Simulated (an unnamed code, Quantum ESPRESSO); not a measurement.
**Si (111), diamond: biaxial strain and the free axis**

A thin film takes the in-plane lattice of its substrate and is free along the normal. How do the free axis and the stress follow the misfit? The strained cell has c along the film normal; unstrained it is a = 3.8411 Å, b = 3.8411 Å, c = 9.4088 Å, α = 90.00°, β = 90.00°, γ = 120.00°, with 6 atoms.

Calculated with Quantum ESPRESSO 7.5, PBEsol, GBRV 1.5 ultrasoft potentials, cutoff 680 eV, Fermi–Dirac smearing 0.02 eV, k-mesh 8×8×3, no spin polarisation, no spin-orbit coupling.

Relaxed positions at 0 %:

```
atom       x       y       z
  Si  0.0000  0.0000  0.5000
  Si  0.0000  0.0000  0.7500
  Si  0.3333  0.6667  0.8333
  Si  0.3333  0.6667  0.0833
  Si  0.6667  0.3333  0.1667
  Si  0.6667  0.3333  0.4167
```

```
ε∥ (%)   a (Å)   c (Å)  ε⊥ (%)  σ (GPa, tension positive)
    −3  3.7259  9.5475   1.474                      −7.11
    −1  3.8027  9.4511   0.450                      −2.27
     0  3.8411  9.4073  −0.016                      −0.03
     1  3.8795  9.3647  −0.468                       2.07
     2  3.9179  9.3239  −0.902                       4.03
     3  3.9564  9.2861  −1.304                       5.86
```

**Question.** A film of this kind shows the reflection with d = c/9 at 2θ = 93.758° (Cu Kα1, λ = 1.5406 Å). What are its in-plane strain and stress?

Least squares with y = y0 + y1 ε + y2 ε² (ε in %) gives ε⊥ = −0.019 + (−0.4629) ε + (0.0115) ε² and σ = −0.03 + (2.163) ε + (−0.066) ε² GPa. The linear terms put the ratio of free to applied strain at −0.463 and the biaxial modulus at 216 GPa.

Bragg's law gives c = 9λ/(2 sin θ) = 9.4980 Å, so ε⊥ = 0.948 %. Solving the quadratic for the root near zero gives ε∥ = −1.99 % and σ = −4.60 GPa. The run was made at −2 % and its stress is −4.64 GPa.

The negative ε² term means that the crystal stiffens in compression and softens in tension.

The same fit over all rows at other levels or in other programs gives the strain ratio = −0.453 with PBEsol (Quantum ESPRESSO, PseudoDojo) and −0.466 with PBEsol (unnamed code).

Wall times in the study that this comes from, which may hold more runs than are used here (PBEsol, Si), on shared hosts:

| program | run | atoms | k-mesh | cutoff | hardware | runs | wall time |
| --- | --- | --- | --- | --- | --- | --- | --- |
| unnamed code | cell relaxation | 2 | 9×9×9 | 600 eV | 8 threads of Arm Neoverse V1 | 1 | 1.5 s |
| unnamed code | cell relaxation and bands | 6 | 8×8×3 | 600 eV | 8 threads of Arm Neoverse V1 | 7 | 4.5 to 5.7 s each |

[Logs are printed without paths, hosts, clocks, repeated set-up lines and the standing remarks that a program may print on its own settings, such as how far it seeks lower states.]
